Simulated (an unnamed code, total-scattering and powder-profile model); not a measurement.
# Local structure from G(r)

The sample is crystalline CaCo2Sb2. G(r) = 4πr[ρ(r) − ρ₀] is calculated in real space: each pair gives a Gaussian of variance (Ui + Uj)(1 − δ₂/r² + Qbroad²r²) and weight bi bj/⟨b⟩², damped by exp(−(Qdamp r)²/2) and cut at Qmax. Settings: neutron weights, Uiso Sb 0.0096, Co 0.0116, Ca 0.0123 Å², Qmax 22 Å⁻¹, Qdamp 0.04 Å⁻¹, Qbroad 0 Å⁻¹, δ₂ 0 Å², r up to 12.0 Å.

```text
 0.90  -0.56   1.00  -0.62   1.10  -0.68   1.20  -0.74
 1.30  -0.80   1.40  -0.86   1.50  -0.92   1.60  -0.98
 1.70  -1.05   1.80  -1.10   1.90  -1.17   2.00  -1.22
 2.10  -1.21   2.20  -0.98   2.30  -0.23   2.40   0.83
 2.50   1.26   2.60   0.55   2.70  -0.53   2.80  -1.00
 2.90  -0.82   3.00  -0.56   3.10  -0.35   3.20   0.46
 3.30   2.05   3.40   3.11   3.50   2.38   3.60   0.56
 3.70  -0.65   3.80  -0.45   3.90   0.36   4.00   0.55
 4.10   0.19   4.20   0.22   4.30   0.38   4.40  -0.25
 4.50  -1.22   4.60  -1.46   4.70  -0.96   4.80  -0.21
 4.90   0.36   5.00   0.37   5.10  -0.10   5.20  -0.60
 5.30  -0.93   5.40  -1.01   5.50  -0.94   5.60  -0.99
 5.70  -1.07   5.80  -0.81   5.90  -0.34   6.00   0.19
 6.10   1.04   6.20   2.08   6.30   2.44   6.40   1.58
 6.50   0.12   6.60  -0.83   6.70  -0.66   6.80   0.64
 6.90   2.30   7.00   3.05   7.10   2.60   7.20   1.65
 7.30   0.31   7.40  -1.53   7.50  -3.00   7.60  -3.28
 7.70  -2.72   7.80  -2.12   7.90  -1.93   8.00  -1.76
 8.10  -0.94   8.20  -0.00   8.30  -0.14   8.40  -1.03
 8.50  -0.99   8.60   0.72   8.70   2.73   8.80   3.23
 8.90   2.29   9.00   1.31   9.10   1.03   9.20   1.15
 9.30   1.25   9.40   1.17   9.50   0.90   9.60   0.29
 9.70  -0.64   9.80  -1.20   9.90  -1.01  10.00  -0.79
10.10  -1.14  10.20  -1.62  10.30  -1.71  10.40  -1.56
10.50  -1.56  10.60  -1.43  10.70  -0.62  10.80   0.62
10.90   1.69  11.00   2.40  11.10   2.44  11.20   1.26
11.30  -0.72  11.40  -2.03  11.50  -1.51  11.60   0.31
11.70   1.60  11.80   1.25
```
(pairs of r in Å and G in Å⁻²)

**Question.** Assign the peaks at low r and give the coordination.

| maximum (Å) | G (Å⁻²) | heaviest pairs near it |
| --- | --- | --- |
| 2.49 | 1.3 | Sb–Co 2.492 Å, 4 per Sb on average |
| 3.41 | 3.1 | Sb–Ca 3.392 Å, 4 per Sb on average; Co–Ca 3.487 Å, 4 per Co on average |
| 3.97 | 0.6 | Sb–Sb 3.943 Å, 4 per Sb on average; Sb–Ca 3.993 Å, 1 per Sb on average |

Weights bi bj/⟨b⟩² an atom pair: Sb–Sb 1.79, Sb–Co 0.80, Sb–Ca 1.51, Co–Co 0.36, Co–Ca 0.67, Ca–Ca 1.27.

Further pairs under 3.3 Å, not among the heaviest above: Sb–Sb 2.982 Å, 1 per Sb; Co–Co 3.047 Å, 4 per Co.

Some elements scatter nearly alike (Sb and Ca), so their split among the neighbours comes from the model, not from G(r).

Below the shortest distance G follows −4πρ₀r with ρ₀ = 0.0491 Å⁻³, a slope of -0.617 Å⁻³. The cut at Qmax adds ripples of period 2π/Qmax = 0.29 Å.

The structure:

Space group I4/mmm (no. 139), a = 4.3095 Å, c = 10.9671 Å.

| site | atom | x | y | z |
| --- | --- | --- | --- | --- |
| 4e | Sb | 1/2 | 1/2 | 0.1359 |
| 4d | Co | 1/2 | 0 | 1/4 |
| 2a | Ca | 0 | 0 | 0 |

A made-up structure: cell and coordinates come from a PBE relaxation of a made-up starting structure.

Cost of the run (unnamed code, cell relaxation, PBE, spin-polarised, CaCo2Sb2, 5 atoms, k-mesh 9×9×9, cutoff 420 eV): 57 s of wall time on 4 threads of Arm Neoverse V2, shared host.

[Logs are printed without paths, hosts, clocks, repeated set-up lines and the standing remarks that a program may print on its own settings, such as how far it seeks lower states.]

[A formula made up here can match a known compound.]
